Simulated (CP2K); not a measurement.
**Core excitations of hexafluoropropene**

Wanted: line positions and strengths at the C K edge of hexafluoropropene.

Method: linear-response TDDFT with core-valence separation, all-electron GAPW, in CP2K 2026.2.

### 1. Set-up

Bond lengths: F1–C2 1.350 Å, C2–F3 1.348 Å, C2–C4 1.333 Å, C4–F5 1.356 Å, C4–C6 1.483 Å, C6–F7 1.359 Å, C6–F8 1.357 Å, C6–F9 1.359 Å. Angles: F1–C2–F3 119.3°, F1–C2–C4 119.5°, F3–C2–C4 121.2°, C2–C4–F5 117.8°, C2–C4–C6 123.8°, F5–C4–C6 118.5°, C4–C6–F7 111.4°, C4–C6–F8 114.2°, C4–C6–F9 111.4°, F7–C6–F8 106.4°, F7–C6–F9 106.5°, F8–C6–F9 106.4°.

### 2. Geometry

The start structure is a rough guess, built from the bonding pattern.

Input file run.inp:

```
&GLOBAL
  PROJECT mol
  RUN_TYPE GEO_OPT
  PRINT_LEVEL LOW
  PREFERRED_DIAG_LIBRARY SCALAPACK
&END GLOBAL
&MOTION
  &GEO_OPT
    OPTIMIZER BFGS
    MAX_ITER 60
    MAX_FORCE 6.0E-4
    MAX_DR 6.0E-3
    RMS_DR 3.0E-3
  &END GEO_OPT
&END MOTION
&FORCE_EVAL
  &DFT
    BASIS_SET_FILE_NAME BASIS_MOLOPT_UZH
    POTENTIAL_FILE_NAME POTENTIAL_UZH
    CHARGE 0
    &MGRID
      CUTOFF 320
      REL_CUTOFF 40
    &END MGRID
    &SCF
      EPS_SCF 1.0E-6
      MAX_SCF 60
    &END SCF
    &XC
      &XC_FUNCTIONAL PBE
      &END XC_FUNCTIONAL
    &END XC
  &END DFT
  &SUBSYS
    &CELL
      ABC 12 12 12
      PERIODIC XYZ
    &END CELL
    &TOPOLOGY
      &CENTER_COORDINATES
      &END CENTER_COORDINATES
    &END TOPOLOGY
    &COORD
      F     2.453900   -0.320600    0.785600
      C     1.344000    0.236200    0.255900
      F     1.409800    1.482400   -0.254500
      C     0.203500   -0.454100    0.246200
      F     0.215200   -1.701700    0.777700
      C    -1.068900    0.064700   -0.310500
      F    -2.045500    0.099100    0.633600
      F    -0.982500    1.320000   -0.819200
      F    -1.529600   -0.726000   -1.314700
    &END COORD
    &KIND F
      BASIS_SET TZV2P-MOLOPT-PBE-GTH-q7
      POTENTIAL GTH-PBE-q7
    &END KIND
    &KIND C
      BASIS_SET TZV2P-MOLOPT-PBE-GTH-q4
      POTENTIAL GTH-PBE-q4
    &END KIND
  &END SUBSYS
&END FORCE_EVAL
```

Started as:

```console
> OMP_NUM_THREADS=2 cp2k.psmp -i run.inp -o run.out
```

Numbers of over 12 decimals in the logs are rounded to 6 here.

The log of the run:

```text
 [... set-up and first SCF ...]
    15 DIIS/Diag.  0.17E-05    1.2     0.00000082      -162.4714344387 -6.00E-12
  *** SCF run converged in    15 steps ***
  Electronic density on regular grids:        -54.0000005506       -0.0000005506
  Core density on regular grids:               53.9999999985       -0.0000000015
  Total charge density on r-space grids:       -0.0000005521
  Total charge density g-space grids:          -0.0000005521
  Overlap energy of the core charge distribution:               9.44658e-07
[...]
Total charge density on r-space grids:        0.0000058557
  Total charge density g-space grids:           0.0000058557
  Overlap energy of the core charge distribution:               8.3853e-07
  Self energy of the core charge distribution:               -426.114826
  Core Hamiltonian energy:                                    120.974550
  Hartree energy:                                             175.760801
  Exchange-correlation energy:                                -33.100691
  Total energy:                                              -162.480165
 ENERGY| Total FORCE_EVAL ( QS ) energy [hartree]           -162.480165
```

It took 6.1 min on 2 threads of Arm Neoverse V1, shared host; peak memory 0.99 GiB.

The optimisation converged. Bond lengths (Å): F1–C2 1.324, C2–F3 1.323, C2–C4 1.339, C4–F5 1.357, C4–C6 1.498, C6–F7 1.369, C6–F8 1.365, C6–F9 1.370.

### 3. C K edge, PBEh(45%), aug-cc-pVDZ

One atom of each bonding pattern is excited: C2 (bonded to C and 2 F), C4 (bonded to 2 C and F) and C6 (bonded to C and 3 F).

Input file run.inp:

```
&GLOBAL
  PROJECT mol
  RUN_TYPE ENERGY
  PRINT_LEVEL LOW
  PREFERRED_DIAG_LIBRARY SCALAPACK
&END GLOBAL
&FORCE_EVAL
  &DFT
    BASIS_SET_FILE_NAME EMSL_BASIS_SETS
    POTENTIAL_FILE_NAME POTENTIAL
    AUTO_BASIS RI_XAS MEDIUM
    CHARGE 0
    &MGRID
      CUTOFF 300
      REL_CUTOFF 50
      NGRIDS 5
    &END MGRID
    &QS
      METHOD GAPW
    &END QS
    &POISSON
      PERIODIC NONE
      PSOLVER WAVELET
    &END POISSON
    &SCF
      SCF_GUESS ATOMIC
      EPS_SCF 1.0E-07
      MAX_SCF 60
    &END SCF
    &XC
      &XC_FUNCTIONAL
        &HYB_GGA_XC_PBEH
          _BETA 0.45
        &END HYB_GGA_XC_PBEH
      &END XC_FUNCTIONAL
      &HF
        FRACTION 0.45
        &MEMORY
          MAX_MEMORY 6000
        &END MEMORY
      &END HF
    &END XC
    &XAS_TDP
      &DONOR_STATES
        DEFINE_EXCITED BY_INDEX
        ATOM_LIST 2 4 6
        STATE_TYPES 1s 1s 1s
        N_SEARCH 9
        LOCALIZE
      &END DONOR_STATES
      TAMM_DANCOFF T
      N_EXCITED 30
      GRID C 150 200
      &KERNEL
        RI_REGION 3
        &XC_FUNCTIONAL
          &HYB_GGA_XC_PBEH
            _BETA 0.45
          &END HYB_GGA_XC_PBEH
        &END XC_FUNCTIONAL
        &EXACT_EXCHANGE
          FRACTION 0.45
        &END EXACT_EXCHANGE
      &END KERNEL
    &END XAS_TDP
    &LOCALIZE
    &END LOCALIZE
  &END DFT
  &SUBSYS
    &CELL
      ABC 13 13 13
      PERIODIC NONE
    &END CELL
    &TOPOLOGY
      &CENTER_COORDINATES
      &END CENTER_COORDINATES
    &END TOPOLOGY
    &COORD
      F     2.472052   -0.269989    0.749948
      C     1.354939    0.244876    0.260283
      F     1.528490    1.477618   -0.188018
      C     0.198342   -0.428471    0.237376
      F     0.155507   -1.686335    0.745932
      C    -1.104219    0.059223   -0.317856
      F    -2.065961    0.087990    0.655658
      F    -1.003960    1.312757   -0.847854
      F    -1.535189   -0.797668   -1.295470
    &END COORD
    &KIND F
      BASIS_SET aug-cc-pVDZ
      POTENTIAL ALL
    &END KIND
    &KIND C
      BASIS_SET aug-cc-pVDZ
      POTENTIAL ALL
    &END KIND
  &END SUBSYS
&END FORCE_EVAL
```

The log of the run:

```text
[banner, memory and clock lines left out]
 [... set-up lines ...]
 [... banner ...]
 TOTAL NUMBERS AND MAXIMUM NUMBERS
  Total number of            - Atomic kinds:                                   2
                             - Atoms:                                          9
                             - Shell sets:                                    72
                             - Shells:                                        81
                             - Primitive Cartesian functions:                153
                             - Cartesian basis functions:                    225
                             - Spherical basis functions:                    207
  Maximum angular momentum of the orbital basis functions:                     2
 SCF PARAMETERS         Density guess:                                    ATOMIC
                        max_scf:                                              60
                        max_scf_history:                                       0
                        max_diis:                                              4
                        eps_scf:                                        1.00E-07
                        eps_scf_history:                                0.00E+00
                        eps_diis:                                       1.00E-01
                        eps_eigval:                                     1.00E-05
                        level_shift [a.u.]:                             0.000000
                        Mixing method:                           DIRECT_P_MIXING
                        No outer SCF
 Extrapolation method: initial_guess
 Number of electrons:                                                         72
 Number of occupied orbitals:                                                 36
 Number of molecular orbitals:                                                36
 Number of orbital functions:                                                207
 Number of independent orbital functions:                                    207
 SCF WAVEFUNCTION OPTIMIZATION
  Step     Update method      Time    Convergence         Total energy    Change
     1 P_Mix/Diag. 0.40E+00   17.8     0.49280724      -714.5068884160 -7.15E+02
     2 P_Mix/Diag. 0.40E+00    3.2     0.34812249      -713.6086630959  8.98E-01
     3 P_Mix/Diag. 0.40E+00    3.2     0.19185234      -713.1859519182  4.23E-01
     4 P_Mix/Diag. 0.40E+00    3.2     0.12765051      -712.9777374359  2.08E-01
     5 P_Mix/Diag. 0.40E+00    3.2     0.08779214      -712.8697852821  1.08E-01
     6 DIIS/Diag.  0.51E-02    3.2     0.07508482      -712.8113561034  5.84E-02
     7 DIIS/Diag.  0.68E-03    3.2     0.00255153      -712.7332909682  7.81E-02
     8 DIIS/Diag.  0.32E-03    3.2     0.00025728      -712.7332931159 -2.15E-06
     9 DIIS/Diag.  0.21E-03    3.2     0.00028533      -712.7332932107 -9.48E-08
    10 DIIS/Diag.  0.11E-03    3.2     0.00031876      -712.7332932248 -1.41E-08
    11 DIIS/Diag.  0.12E-04    3.2     0.00000968      -712.7332932506 -2.58E-08
    12 DIIS/Diag.  0.71E-05    3.2     0.00000249      -712.7332932508 -1.59E-10
    13 DIIS/Diag.  0.29E-05    3.2     0.00000134      -712.7332932508 -2.40E-11
    14 DIIS/Diag.  0.61E-06    3.2     0.00000072      -712.7332932508 -7.50E-12
    15 DIIS/Diag.  0.25E-06    3.2     0.00000021      -712.7332932508 -7.96E-13
    16 DIIS/Diag.  0.13E-06    3.2     0.00000018      -712.7332932508  6.82E-13
    17 DIIS/Diag.  0.38E-07    3.2     9.8338E-09      -712.7332932508  0.00E+00
  *** SCF run converged in    17 steps ***
  Electronic density on regular grids:        -48.0143362127       23.9856637873
  Core density on regular grids:               72.0000000000        0.0000000000
  Hard and soft densities (Lebedev):         -240.2563967766     -216.2707403248
  Total Rho_soft + Rho1_hard - Rho1_soft      -71.9999926645
  Total charge density (r-space):               0.0000073355
  Total Rho_soft + Rho0_soft (g-space):         0.0000064463
  Overlap energy of the core charge distribution:               4.38881e-06
  Self energy of the core charge distribution:               -714.718578
  Core Hamiltonian energy:                                    -50.839310
  Hartree energy:                                              98.354266
  Exchange-correlation energy:                                -15.363348
  Hartree-Fock Exchange energy:                               -34.101701
  GAPW| Exc from hard and soft atomic rho1:                   -28.812635
  GAPW| local Eh = 1 center integrals:                         32.748009
  Total energy:                                              -712.733293
  !===========================================================================!
  !                              XAS TDP                                      !
  !    Starting TDDFPT driven X-rays absorption spectroscopy calculations     !
  !===========================================================================!
  # Create and initialize the XAS_TDP environment
 LOCALIZE| The spread relative to a set of orbitals is computed
 LOCALIZE| Orbitals to be localized: Those with index between          1 and        9
 LOCALIZE| Spread defined by the Berry phase operator
 LOCALIZE| Optimal unitary transformation generated by Jacobi algorithm
  XAS_TDP| Reference calculation: Restricted Closed-Shell Kohn-Sham
  XAS_TDP| Tamm-Dancoff Approximation (TDA): On
  XAS_TDP| Transition Dipole Representation: VELOCITY
  XAS_TDP| EPS_PGF_XAS: 1.0E-05 (= EPS_PGF_ORB)
  XAS_TDP| EPS_FILTER: 1.0E-10
  XAS_TDP| Radial Grid(s) Info: Kind,  na,  nr
                                   C, 150, 200
  XAS_TDP| RI Region's Radius:  3.00 Ang
  XAS_TDP| XC Kernel Functional(s) used for the kernel:
 [... set-up lines ...]
  XAS_TDP| Exact Exchange Kernel: Yes
  EXACT_EXCHANGE| Scale: 0.450
  EXACT_EXCHANGE| Potential : Coulomb
  EXACT_EXCHANGE| EPS_SCREENING: 1.0E-08
  XAS_TDP| Overlap matrix occupation:  1.00
  # Localizing core orbitals for better identification
    Spread Functional     sum_in -w_i ln(|z_in|^2)    sum_in w_i(1-|z_in|^2)
                          sum_in w_i(1-|z_in|^2)/n
    Initial Spread (Berry) :                 0.5832173523        0.5827385136
                                             0.0647487237
    Localization by iterative Jacobi rotation
    Localization  for spin   1 converged in      2 iterations
    Spread Functional     sum_in -w_i ln(|z_in|^2)    sum_in w_i(1-|z_in|^2)
                          sum_in w_i(1-|z_in|^2)/n
    Total Spread (Berry) :                   0.5458043672        0.5453740761
                                             0.0605971196
  # Diagonalize localized MOs wrt the KS matrix in the subspace of each excited
    atom for better donor state identification.
  # Assign the relevant subset of the    9  lowest energy MOs to excited atoms
                    Associated    Associated        Distance to   MO spread (Ang^2)
  Spin  MO index    atom index     atom kind    MO center (Ang)   -w_i ln(|z_ij|^2)
     1         7             6             C          1.209E-04           2.750E-02
     1         8             2             C          1.743E-04           2.754E-02
     1         9             4             C          1.182E-04           2.756E-02
  # Integrating the xc kernel on the atomic grids ...
      Excited atom, natoms in RI_REGION:
                 2                    7
                 4                    9
                 6                    8
  # Computing the RI 3-center Coulomb integrals ...
  # Computing the RI 3-center Exchange integrals for batch    1(/   2) of 2 atoms of kind: C
  # Start of calculations for donor state of type 1s for atom   4 of kind C
    The following localized MO(s) have been associated with the donor state(s)
    based on the overlap with the components of a minimal STO basis:
                                             Spin   MO index     overlap(sum)
                                                1          9          0.99205
    The next best overlap for spin 1 is 0.00000 for MO with index    1
    Mulliken population analysis retricted to the associated MO(s) yields:
                                                  Spin  MO index     charge
                                                     1         9      0.992
    Calculations done:
    First singlet XAS excitation energy (eV):                284.091138
  # Start of calculations for donor state of type 1s for atom   6 of kind C
    The following localized MO(s) have been associated with the donor state(s)
    based on the overlap with the components of a minimal STO basis:
                                             Spin   MO index     overlap(sum)
                                                1          7          0.99590
    The next best overlap for spin 1 is 0.00000 for MO with index    1
    Mulliken population analysis retricted to the associated MO(s) yields:
                                                  Spin  MO index     charge
                                                     1         7      0.996
    Calculations done:
    First singlet XAS excitation energy (eV):                289.572191
  # Computing the RI 3-center Exchange integrals for batch    2(/   2) of 1 atoms of kind: C
  # Start of calculations for donor state of type 1s for atom   2 of kind C
    The following localized MO(s) have been associated with the donor state(s)
    based on the overlap with the components of a minimal STO basis:
                                             Spin   MO index     overlap(sum)
                                                1          8          0.99652
    The next best overlap for spin 1 is 0.00000 for MO with index    1
    Mulliken population analysis retricted to the associated MO(s) yields:
                                                  Spin  MO index     charge
                                                     1         8      0.997
    Calculations done:
    First singlet XAS excitation energy (eV):                285.577608
  !===========================================================================!
  !     End of TDDFPT driven X-rays absorption spectroscopy calculations      !
  !===========================================================================!
 ENERGY| Total FORCE_EVAL ( QS ) energy [hartree]           -712.733293
```

The job ended after 88 s (2 threads; peak memory 2.2 GiB; 2.6 min of CPU time).

207 basis functions. The leading line of an atom is its first one with 35 % of the strongest within 2.5 eV of its lowest line over the strength cut. The first lines with a strength over 0.0015, states within 0.01 eV together:

```csv
atom,energy (eV),states,"strength, one atom"
C2 (bonded to C and 2 F),285.58,1,0.0707
,288.04,1,0.0508
,289.21,1,0.0210
,291.68,1,0.0046
,291.98,1,0.0069
,292.14,1,0.0052
,292.76,1,0.0074
C4 (bonded to 2 C and F),284.09,1,0.0479
,285.39,1,0.0401
,288.15,1,0.0062
,289.45,1,0.0054
,289.61,1,0.0126
,289.98,1,0.0063
,290.20,1,0.0038
C6 (bonded to C and 3 F),289.57,1,0.0529
,289.84,1,0.0717
,291.91,1,0.0556
,293.05,1,0.0427
,293.11,1,0.0252
,293.43,1,0.0114
,293.77,1,0.0163
```

On this uncorrected scale the thresholds (GW2X ionisation energy less its shift, from the run below) lie at C2 292.4, C4 290.1 and C6 294.3 eV; lines above them are discretised continuum.

Broadened with Gaussians of full width 0.5 eV, alike atoms added (oscillator strength per eV; rows of zeros left out):

```csv
E (eV),sum,C2,C4,C6
283.50,0.002,0.000,0.002,0.000
283.75,0.025,0.000,0.025,0.000
284.00,0.082,0.000,0.082,0.000
284.25,0.068,0.000,0.068,0.000
284.50,0.014,0.000,0.014,0.000
284.75,0.002,0.000,0.002,0.000
285.00,0.018,0.003,0.014,0.000
285.25,0.101,0.041,0.061,0.000
285.50,0.189,0.124,0.065,0.000
285.75,0.113,0.096,0.018,0.000
286.00,0.020,0.019,0.001,0.000
286.25,0.001,0.001,0.000,0.000
287.50,0.004,0.004,0.000,0.000
287.75,0.040,0.038,0.002,0.000
288.00,0.102,0.093,0.009,0.000
288.25,0.069,0.058,0.010,0.000
288.50,0.012,0.009,0.003,0.000
288.75,0.004,0.004,0.000,0.000
289.00,0.028,0.024,0.002,0.003
289.25,0.086,0.039,0.013,0.035
289.50,0.180,0.016,0.032,0.132
289.75,0.225,0.002,0.030,0.193
290.00,0.135,0.000,0.021,0.114
290.25,0.035,0.000,0.014,0.021
290.50,0.011,0.000,0.010,0.001
290.75,0.011,0.000,0.011,0.000
291.00,0.010,0.000,0.010,0.000
291.25,0.012,0.001,0.010,0.001
291.50,0.044,0.009,0.019,0.016
291.75,0.116,0.020,0.017,0.078
292.00,0.130,0.025,0.009,0.095
292.25,0.050,0.016,0.005,0.029
292.50,0.022,0.010,0.006,0.006
292.75,0.064,0.015,0.008,0.041
293.00,0.136,0.010,0.004,0.122
293.25,0.116,0.006,0.005,0.105
293.50,0.068,0.012,0.004,0.052
293.75,0.062,0.014,0.007,0.041
294.00,0.060,0.019,0.019,0.022
294.25,0.063,0.039,0.019,0.005
294.50,0.035,0.026,0.006,0.002
294.75,0.024,0.014,0.003,0.007
295.00,0.052,0.017,0.019,0.015
295.25,0.087,0.008,0.065,0.014
295.50,0.078,0.002,0.068,0.008
295.75,0.034,0.005,0.027,0.002
```

(Part 1 of 2 ends here.)

[Banner, clock and machine lines of the logs are left out without a mark of their own.]

[Logs are printed without paths, hosts, clocks, repeated set-up lines and the standing remarks that a program may print on its own settings, such as how far it seeks lower states.]

[Hosts, paths, dates, database ids (printed as entryN), source tags and the programs' standing remarks are cut or masked in the printed files.]
